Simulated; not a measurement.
# 2H-MoS2 on Mg(0001): work function and capacitance, part 2 of 6

Aim: how a film of 2H-MoS2 changes the work function of Mg(0001), and how thick it looks to a field.

Plane-wave DFT, PBE-D3(BJ), built-in PAW (the session's first sound run).

So far, work function, upper face (eV): step 2 (the bare metal) 3.80.

### Step 3. Film on the metal, relaxed, 7 atoms, units 1

System of this step: 1 unit of 2H-MoS2 on Mg(0001). The cell holds 7 atoms: 4 Mg, 2 S and 1 Mo. Its edges and angles: a = 3.180 Å, b = 3.180 Å, c = 32.241 Å, α = 90.0°, β = 90.0°, γ = 120.0°. Regions: metal, 4 atoms (4 Mg); film, 3 atoms (2 S and 1 Mo). Vacuum lies along c.

The structure is relaxed first, because levels and dipoles at a surface follow the positions of the outer atoms.

input.yaml reads:

```yaml
crystal:
  lattice:
    - [3.18, 0.0, 0.0]
    - [-1.59, 2.753960784, 0.0]
    - [0.0, 0.0, 32.2411178191]
  atoms:
    - { symbol: Mg, position: [0.33333333, 0.66666667, 0.279146649] }
    - { symbol: Mg, position: [0.0, 0.0, 0.3606008149] }
    - { symbol: Mg, position: [0.33333333, 0.66666667, 0.4420549809] }
    - { symbol: Mg, position: [0.0, 0.0, 0.5235091468] }
    - { symbol: S, position: [0.0, 0.0, 0.6196596592] }
    - { symbol: Mo, position: [0.66666667, 0.33333333, 0.6702565051] }
    - { symbol: S, position: [0.0, 0.0, 0.720853351] }
kpoints:
  mp_grid: { grid: [12, 12, 1] }
hamiltonian:
  xc: pbe
  dispersion: d3bj
scf:
  occupations: { method: fermi_dirac, width: 0.1 }
  convergence: { dr2_threshold: 1.0e-09 }
efield:
  axis: 3
  dipole_correction: true
  ramp_position: 0.97
  ramp_width: 0.06
relax:
  f_tol: 0.005
  max_steps: 90
  constraints: [{ sites: [0, 1] }]
output:
  write_potential: true
  write_density: true
  volumetric_format: npy
```

Launch:

```bash
$ dft run input.yaml --threads 4 --pin off --max-ram 8192MiB --backend cpu --events-out ev --progress --plain --runs-dir out
```

Numbers of over 12 decimals in the logs are rounded to 6 here.

What it wrote:

```text
[...]
Crystal: 7 atoms, lattice volume = 282.355 Å³
Basis set: ecut = 420 eV, 5543 PW (Γ), exchange–correlation on 48×48×432 points (8 copies of the dense FFT grid, shifted against one another)
Bands: 40, of which v1, the nominal top of the filled ones, is band 33 counted from 1 (32 counted from 0)
Symmetry: 6 space group operations
[...]
k-points: 19 of 144 (time reversal used)
[...]
SCF iter   1: F=—  HF=-14459.606678 eV  |F-HF|=—  |Δ(HF+E_count)|=         —  Δρ=3.18e-3  dr2=5.46e-1  ethr=1.77e-3  p=-0.067 e·Å  D=-4.28e-2 V/Å  ΔV_dip=1.38 eV  dr2_dipole=2.81e-1  V_vac-E_F(+/−)=5.08/3.70 eV  ⟨swp⟩=10.6  Hψ=3869  notcnv=0
[...]
SCF iter  11: F=-14459.582723 eV  HF=-14459.582723 eV  |F-HF|=4.91e-11  |Δ(HF+E_count)|=   1.95e-9  Δρ=1.37e-7  dr2=1.98e-10  ethr=1.52e-12  p=-0.040 e·Å  D=-2.58e-2 V/Å  ΔV_dip=0.83 eV  dr2_dipole=1.57e-12  V_vac-E_F(+/−)=4.64/3.80 eV  ⟨swp⟩=7.8  Hψ=3787  notcnv=0
SCF 1 converged in 11 iterations: F = -14459.582723 eV  dr2 = 1.98e-10
[...]
relax step   1: F+E_penalty+E_count = -14459.58272259 eV  Δ(F+E_penalty+E_count) = +0.000e0 eV  max|allowed force component| = 1.200e0 eV/Å  Δτ_max = 0.0000 Å  (11 SCF iters, accepted)
[...]
SCF iter  10: F=-14459.678174 eV  HF=-14459.678174 eV  |F-HF|=1.38e-10  |Δ(HF+E_count)|=   1.61e-9  Δρ=2.23e-7  dr2=2.62e-10  ethr=1.52e-12  p=-0.035 e·Å  D=-2.22e-2 V/Å  ΔV_dip=0.72 eV  dr2_dipole=2.87e-11  V_vac-E_F(+/−)=4.52/3.80 eV  ⟨swp⟩=8.3  Hψ=4237  notcnv=0
SCF 2 converged in 10 iterations: F = -14459.678174 eV  dr2 = 2.62e-10
[...]
relax step   2: F+E_penalty+E_count = -14459.67817358 eV  Δ(F+E_penalty+E_count) = -9.545e-2 eV  max|allowed force component| = 6.044e-1 eV/Å  Δτ_max = 0.1942 Å  (10 SCF iters, accepted)
SCF iter   1: F=—  HF=-14459.780947 eV  |F-HF|=—  |Δ(HF+E_count)|=         —  Δρ=1.01e-2  dr2=2.39e-1  ethr=2.80e-3  p=-0.035 e·Å  D=-2.22e-2 V/Å  ΔV_dip=0.72 eV  dr2_dipole=1.34e-5  V_vac-E_F(+/−)=4.52/3.81 eV  ⟨swp⟩=4.9  Hψ=1987  notcnv=0
[...]
SCF iter  10: F=-14459.739846 eV  HF=-14459.739846 eV  |F-HF|=2.35e-10  |Δ(HF+E_count)|=   3.78e-9  Δρ=2.28e-7  dr2=2.96e-10  ethr=1.52e-12  p=-0.035 e·Å  D=-2.27e-2 V/Å  ΔV_dip=0.73 eV  dr2_dipole=4.18e-11  V_vac-E_F(+/−)=4.53/3.80 eV  ⟨swp⟩=8.4  Hψ=4238  notcnv=0
SCF 3 converged in 10 iterations: F = -14459.739846 eV  dr2 = 2.96e-10
relax step   3: F+E_penalty+E_count = -14459.73984556 eV  Δ(F+E_penalty+E_count) = -6.167e-2 eV  max|allowed force component| = 2.887e-1 eV/Å  Δτ_max = 0.1939 Å  (10 SCF iters, accepted)
[...]
relax step   4: F+E_penalty+E_count = -14459.75514370 eV  Δ(F+E_penalty+E_count) = -1.530e-2 eV  max|allowed force component| = 1.811e-1 eV/Å  Δτ_max = 0.0958 Å  (10 SCF iters, accepted)
[...]
relax step   5: F+E_penalty+E_count = -14459.77197012 eV  Δ(F+E_penalty+E_count) = -1.683e-2 eV  max|allowed force component| = 1.773e-1 eV/Å  Δτ_max = 0.1938 Å  (10 SCF iters, accepted)
[...]
relax step   6: F+E_penalty+E_count = -14459.78632302 eV  Δ(F+E_penalty+E_count) = -1.435e-2 eV  max|allowed force component| = 6.351e-2 eV/Å  Δτ_max = 0.1906 Å  (10 SCF iters, accepted)
[...]
relax step   7: F+E_penalty+E_count = -14459.78763327 eV  Δ(F+E_penalty+E_count) = -1.310e-3 eV  max|allowed force component| = 2.058e-2 eV/Å  Δτ_max = 0.0904 Å  (10 SCF iters, accepted)
[...]
relax step   8: F+E_penalty+E_count = -14459.78722229 eV  Δ(F+E_penalty+E_count) = +4.110e-4 eV  max|allowed force component| = 5.389e-2 eV/Å  Δτ_max = 0.0212 Å  (8 SCF iters, rejected (line search))
[...]
relax step   9: F+E_penalty+E_count = -14459.78774117 eV  Δ(F+E_penalty+E_count) = -1.079e-4 eV  max|allowed force component| = 1.192e-3 eV/Å  Δτ_max = 0.0082 Å  (8 SCF iters, accepted)
SCF iter   1: F=—  HF=-14459.787774 eV  |F-HF|=—  |Δ(HF+E_count)|=         —  Δρ=3.57e-4  dr2=2.87e-4  ethr=9.03e-6  p=-0.040 e·Å  D=-2.58e-2 V/Å  ΔV_dip=0.83 eV  dr2_dipole=7.54e-7  V_vac-E_F(+/−)=4.54/3.71 eV  ⟨swp⟩=2.0  Hψ=1439  notcnv=0
[...]
SCF iter   8: F=-14459.787749 eV  HF=-14459.787749 eV  |F-HF|=5.49e-10  |Δ(HF+E_count)|=   1.71e-9  Δρ=1.24e-7  dr2=1.06e-10  ethr=1.52e-12  p=-0.040 e·Å  D=-2.57e-2 V/Å  ΔV_dip=0.83 eV  dr2_dipole=1.32e-12  V_vac-E_F(+/−)=4.54/3.71 eV  ⟨swp⟩=8.0  Hψ=4140  notcnv=0
SCF 10 converged in 8 iterations: F = -14459.787749 eV  dr2 = 1.06e-10
relax step  10: F+E_penalty+E_count = -14459.78774860 eV  Δ(F+E_penalty+E_count) = -7.422e-6 eV  max|allowed force component| = 1.648e-4 eV/Å  Δτ_max = 0.0062 Å  (8 SCF iters, accepted)
NSCF: frozen V_eff on 19 k-points
[...]
SCF converged after 8 iterations
Free energy (F): -14459.787749 eV
[...]
Internal energy: -14459.684238 eV  (E = F + TS)
E sigma→0 (E₀):  -14459.735993 eV
Entropy (-TS):   -0.103510 eV (-14.787 meV/atom)
Fermi energy:    2.090013 eV
Dipole field:    D = -0.025729 V/Å  (p = -0.040147 e·Å, saw-weighted, corrected)
Work function:   Φ+ = 4.5401 eV   Φ− = 3.7105 eV
[...]
--- Forces (eV/Å), atoms counted from 1 ---
  atom   1  Mg     0.00000000    -0.00000000     0.05300036
  atom   2  Mg     0.00000000     0.00000000    -0.05280313
  atom   3  Mg     0.00000000    -0.00000000    -0.00016478
  atom   4  Mg     0.00000000     0.00000000    -0.00003815
  atom   5  S      0.00000000    -0.00000000    -0.00006950
  atom   6  Mo    -0.00000000     0.00000000    -0.00004873
  atom   7  S      0.00000000    -0.00000000     0.00012928
  max |Σ_I F_I| component: 5.35e-6 eV/Å
--- Band table (eV; the first three rows and the last of 19) ---
  k-point 0: bands = [... 29 lower, -0.9323, -0.9323, -0.1816, 0.4524, 2.0443, 3.1546, 3.1546, 3.5630, ... 3 higher]
  k-point 1: bands = [... 29 lower, -1.0967, -0.9508, -0.0428, 0.4575, 2.0538, 3.0350, 3.2083, 3.3317, ... 3 higher]
  k-point 2: bands = [... 29 lower, -1.4690, -0.9614, 0.1207, 0.4547, 2.0302, 3.0120, 3.0538, 3.1825, ... 3 higher]
  k-point 18: bands = [... 29 lower, 1.6871, 1.7203, 1.7281, 2.2710, 2.2804, 2.4447, 2.4721, 3.4552, ... 3 higher]
--- Relaxed structure (10 steps of the walk, 9 accepted, 0 SCFs on fresh bases) ---
  F+E_penalty+E_count = -14459.78774860 eV   max|allowed force component| = 1.648e-4 eV/Å
  atoms:
    - { symbol: Mg, position: [0.333333, 0.666667, 0.279147] }
[...]
- { symbol: Mg, position: [0.333333, 0.666667, 0.438987] }
[...]
- { symbol: S, position: [-4.6236791938410043e-17, 1.925897085432574e-17, 0.597370] }
    - { symbol: Mo, position: [0.666667, 0.333333, 0.646379] }
    - { symbol: S, position: [-5.06009964849588e-17, 1.925897085432574e-17, 0.694687] }
```

The job ended after 43 s (4 threads of Arm Neoverse V1, shared host; peak memory 0.66 GiB).

Step by step:

```csv
step,energy less that of the first step (eV),largest force component (eV/Å)
1,0.0000,1.1998
2,-0.0955,0.6044
3,-0.1571,0.2887
4,-0.1724,0.1811
5,-0.1892,0.1773
6,-0.2036,0.0635
7,-0.2049,0.0206
8,-0.2045,0.0539
9,-0.2050,0.0012
10,-0.2050,0.0002
```

Relaxation step 8 was tried and not accepted.

The run keeps the 6 symmetry operations that it works with, so distortions that break them were not tested.

The atoms that moved most (Å):

```csv
atom,dx,dy,dz,length
S7,0.000,0.000,-0.844,0.844
Mo6,0.000,0.000,-0.770,0.770
S5,0.000,0.000,-0.719,0.719
Mg4,0.000,0.000,-0.207,0.207
Mg3,0.000,0.000,-0.099,0.099
```

Numbers from this step:

```
energy at zero smearing        : -14459.7360 eV
work function, upper face      : 4.540 eV
work function, lower face      : 3.711 eV
dipole along the normal        : -0.04015 e·Å
step between the vacuum levels : 0.8295 eV
```

Running mean over 2.626 and then 6.263 Å of the planar mean; the ramp of the sawtooth is left out. The electron's electrostatic potential energy less the Fermi level by z:

```csv
z (Å),electron's electrostatic potential energy less the Fermi level (eV)
4,3.60
5,2.95
6,1.76
7,0.506
8,-0.744
9,-1.99
10,-3.24
11,-4.08
12,-4.25
13,-4.32
14,-4.33
15,-4.32
16,-4.30
17,-5.10
18,-6.38
19,-7.45
20,-7.54
21,-6.81
22,-5.54
23,-3.59
24,-0.928
25,1.71
26,3.51
27,4.36
28,4.52
```

The relaxation took 10 steps and lowered the energy by 0.21 eV; the largest force on the free atoms ends at 1.6e-4 eV/Å.

The work function is now 4.54 eV, +0.74 eV from the bare metal.

### Step 4. Single point, 7 atoms, units 1, field 0.1 V/Å

A sawtooth potential applies the field, turning back in the middle of the vacuum. With the dipole correction the typed value is the field outside the slab. The induced dipole is small, so the SCF threshold is tight.

input.yaml reads:

```yaml
crystal:
  lattice:
    - [3.18, 0.0, 0.0]
    - [-1.59, 2.753960784, 0.0]
    - [0.0, 0.0, 32.2411178191]
  atoms:
    - { symbol: Mg, position: [0.3333333333, 0.6666666667, 0.279146649] }
    - { symbol: Mg, position: [0.0, 0.0, 0.3606008149] }
    - { symbol: Mg, position: [0.3333333333, 0.6666666667, 0.4389867839] }
    - { symbol: Mg, position: [0.0, 0.0, 0.5170837342] }
    - { symbol: S, position: [0.0, 0.0, 0.5973700713] }
    - { symbol: Mo, position: [0.6666666667, 0.3333333333, 0.6463788823] }
    - { symbol: S, position: [0.0, 0.0, 0.6946866195] }
kpoints:
  mp_grid: { grid: [12, 12, 1] }
hamiltonian:
  xc: pbe
  dispersion: d3bj
scf:
  occupations: { method: fermi_dirac, width: 0.1 }
  convergence: { dr2_threshold: 1.0e-10 }
efield:
  axis: 3
  dipole_correction: true
  ramp_position: 0.97
  ramp_width: 0.06
  amplitude: 0.1
output:
  write_potential: true
  write_density: true
  volumetric_format: npy
```

What it wrote:

```text
[...]
Crystal: 7 atoms, lattice volume = 282.355 Å³
Basis set: ecut = 420 eV, 5543 PW (Γ)
Bands: 40, of which v1, the nominal top of the filled ones, is band 33 counted from 1 (32 counted from 0)
Symmetry: 6 space group operations
[...]
k-points: 19 of 144 (time reversal used)
[...]
SCF iter   1: F=—  HF=-14461.311882 eV  |F-HF|=—  |Δ(HF+E_count)|=         —  Δρ=3.90e-2  dr2=7.82e0  ethr=3.10e-3  p=0.077 e·Å  D=4.96e-2 V/Å  ΔV_dip=-1.60 eV  dr2_dipole=1.13e-1  V_vac-E_F(+/−)=5.48/4.12 eV  ⟨swp⟩=11.2  Hψ=4081  notcnv=0
[...]
SCF iter  14: F=-14459.787756 eV  HF=-14459.787756 eV  |F-HF|=1.46e-11  |Δ(HF+E_count)|=  7.64e-11  Δρ=1.01e-7  dr2=4.99e-11  ethr=1.00e-12  p=0.039 e·Å  D=2.50e-2 V/Å  ΔV_dip=-0.81 eV  dr2_dipole=3.44e-16  V_vac-E_F(+/−)=5.27/3.11 eV  ⟨swp⟩=5.1  Hψ=2124  notcnv=0
SCF 1 converged in 14 iterations: F = -14459.787756 eV  dr2 = 4.99e-11
[...]
SCF converged after 14 iterations
Free energy (F): -14459.787756 eV
[...]
Internal energy: -14459.684742 eV  (E = F + TS)
E sigma→0 (E₀):  -14459.736249 eV
Entropy (-TS):   -0.103013 eV (-14.716 meV/atom)
Fermi energy:    2.041850 eV
Dipole field:    D = 0.024991 V/Å  (p = 0.038995 e·Å, saw-weighted, corrected)
Work function:   not extracted (applied field tilts the vacuum); planar V_es + V_field profile in the machine report
[...]
--- Band table (eV; the first three rows and the last of 19) ---
  k-point 0: bands = [... 29 lower, -0.9730, -0.9730, -0.2265, 0.4132, 1.9882, 3.1120, 3.1120, 3.5261, ... 3 higher]
  k-point 1: bands = [... 29 lower, -1.1374, -0.9928, -0.0865, 0.4175, 1.9991, 2.9896, 3.1655, 3.2960, ... 3 higher]
  k-point 2: bands = [... 29 lower, -1.5085, -1.0033, 0.0845, 0.4057, 1.9800, 2.9683, 3.0126, 3.1422, ... 3 higher]
  k-point 18: bands = [... 29 lower, 1.6396, 1.6729, 1.6808, 2.2250, 2.2383, 2.3974, 2.4238, 3.4148, ... 3 higher]
```

Run time: 8 s. Hardware: 4 threads; peak memory 0.66 GiB.

In the SCF lines HF is the Harris–Foulkes energy and dr2 the Hartree energy of the density residual, in eV; the loop may stop once dr2 is under the threshold and the program's other checks hold. Hψ counts applications of the Hamiltonian.

Numbers from this step:

```yaml
energy_at_zero_smearing: -14459.7362 eV
dipole_along_the_normal: 0.03900 e·Å
```

The dipole is 0.0390 e·Å.

### Step 5. Atoms held, 7 atoms, units 1, field -0.1 V/Å

input.yaml: that of step 4 with these lines changed.

```diff
@@ -26,3 +26,3 @@
   ramp_width: 0.06
-  amplitude: 0.1
+  amplitude: -0.1
 output:
```

What it wrote:

```text
[...]
Crystal: 7 atoms, lattice volume = 282.355 Å³
Basis set: ecut = 420 eV, 5543 PW (Γ)
Bands: 40, of which v1, the nominal top of the filled ones, is band 33 counted from 1 (32 counted from 0)
Symmetry: 6 space group operations
[...]
k-points: 19 of 144 (time reversal used)
[...]
SCF iter   1: F=—  HF=-14461.325475 eV  |F-HF|=—  |Δ(HF+E_count)|=         —  Δρ=3.89e-2  dr2=7.91e0  ethr=3.10e-3  p=-0.077 e·Å  D=-4.96e-2 V/Å  ΔV_dip=1.60 eV  dr2_dipole=1.22e-1  V_vac-E_F(+/−)=4.07/5.37 eV  ⟨swp⟩=11.5  Hψ=4067  notcnv=0
[...]
SCF iter  13: F=-14459.795779 eV  HF=-14459.795779 eV  |F-HF|=6.91e-11  |Δ(HF+E_count)|=  5.82e-11  Δρ=1.28e-7  dr2=6.71e-11  ethr=1.00e-12  p=-0.119 e·Å  D=-7.63e-2 V/Å  ΔV_dip=2.46 eV  dr2_dipole=2.40e-12  V_vac-E_F(+/−)=3.83/4.27 eV  ⟨swp⟩=5.1  Hψ=2713  notcnv=0
SCF 1 converged in 13 iterations: F = -14459.795779 eV  dr2 = 6.71e-11
[...]
SCF converged after 13 iterations
Free energy (F): -14459.795779 eV
[...]
Internal energy: -14459.691786 eV  (E = F + TS)
E sigma→0 (E₀):  -14459.743782 eV
Entropy (-TS):   -0.103993 eV (-14.856 meV/atom)
Fermi energy:    2.136878 eV
Dipole field:    D = -0.076344 V/Å  (p = -0.119127 e·Å, saw-weighted, corrected)
Work function:   not extracted (applied field tilts the vacuum); planar V_es + V_field profile in the machine report
[...]
--- Band table (eV; the first three rows and the last of 19) ---
  k-point 0: bands = [... 29 lower, -0.8927, -0.8927, -0.1381, 0.4907, 2.0989, 3.1961, 3.1961, 3.5988, ... 3 higher]
  k-point 1: bands = [... 29 lower, -1.0572, -0.9098, -0.0007, 0.4968, 2.1070, 3.0791, 3.2500, 3.3661, ... 3 higher]
  k-point 2: bands = [... 29 lower, -1.4307, -0.9206, 0.1558, 0.5026, 2.0790, 3.0536, 3.0938, 3.2223, ... 3 higher]
  k-point 18: bands = [... 29 lower, 1.7332, 1.7664, 1.7741, 2.3157, 2.3213, 2.4908, 2.5192, 3.4944, ... 3 higher]
```

Elapsed: 7.9 s, on 4 threads; peak memory 0.66 GiB.

This step gave:

| Quantity | Value |
| --- | --- |
| energy at zero smearing | -14459.7438 eV |
| dipole along the normal | -0.1191 e·Å |

The dipole is -0.119 e·Å.

### Step 6. Response with the atoms held, 7 atoms, units 1

This step: plane-wave DFT, PBE-D3(BJ), built-in PAW; a film on a metal in a field, atoms held.

The two fields give this film's response with the atoms held: the electronic part.

Numbers from this step:

- equivalent conductor thickness p/(ε₀AE): 16.34 Å
- distance between the outer atoms: 13.40 Å
- vacuum-equivalent thickness: -0.9650 Å
- film thickness: 5.726 Å

Local field over the applied field, running mean. From the potentials at -0.1 and 0.1 V/Å; running mean over 2.626 and then 6.263 Å. Local field over applied field against z:

```csv
z (Å),local field over applied field
4.5,0.672
5.0,0.770
5.5,0.743
6.0,0.665
6.5,0.584
7.0,0.504
7.5,0.425
8.0,0.347
8.5,0.271
9.0,0.198
9.5,0.133
10.0,0.0798
10.5,0.0408
11.0,0.0161
11.5,0.00343
12.0,-5.4e-4
12.5,-2.5e-4
13.0,7.7e-4
13.5,9.4e-4
14.0,8.0e-4
14.5,0.00112
15.0,0.00201
15.5,0.00324
16.0,0.00453
16.5,0.00560
17.0,0.00707
17.5,0.00886
18.0,0.0107
18.5,0.0137
19.0,0.0205
19.5,0.0346
20.0,0.0594
20.5,0.0976
21.0,0.149
21.5,0.212
22.0,0.283
22.5,0.359
23.0,0.436
23.5,0.514
24.0,0.592
24.5,0.670
25.0,0.745
25.5,0.815
26.0,0.876
26.5,0.921
27.0,0.936
```

Electrons, planar mean, per unit field. Induced electron density against z:

```csv
z (Å),induced electron density (e/Å³ per V/Å)
5,1.7e-4
6,7.9e-4
7,0.00266
8,0.00255
9,-8.2e-4
10,2.5e-4
11,-1.9e-6
12,-7.8e-5
13,4.4e-5
14,1.7e-6
15,-5.9e-6
16,-5.5e-5
17,1.4e-4
18,-2.9e-4
19,8.5e-5
20,1.3e-4
21,-6.3e-4
22,-6.7e-4
23,-0.00254
24,-0.00202
25,-3.2e-4
26,-3.9e-5
27,-4.2e-6
```

By hand: between -0.1 and 0.1 V/Å the dipole changes by 0.1581 e·Å, a slope of 0.7906 e·Å²/V. A perfect conductor of thickness t has p = ε₀AEt, so t = 180.95 × 0.7906 / 8.758 = 16.34 Å (e/ε₀ = 180.95 V·Å, A in Å²).

From the metal's top layer to the film's top atom it is 5.7 Å, gap included. Seen from far outside, the potential is that of a bare conductor whose surface lies 0.96 Å over the top atom: the vacuum-equivalent thickness, -0.96 Å.

[end of part 2 of 6]

[Logs are printed without paths, hosts, clocks, repeated set-up lines and the standing remarks that a program may print on its own settings, such as how far it seeks lower states.]

[Hosts, paths, dates, database ids (printed as entryN), source tags and the programs' standing remarks are cut or masked in the printed files.]

[Maps of the electrostatic potential energy from the program leave out the sawtooth potential of an applied field or a dipole correction, so their vacuum need not be flat; planar profiles and work functions include it.]
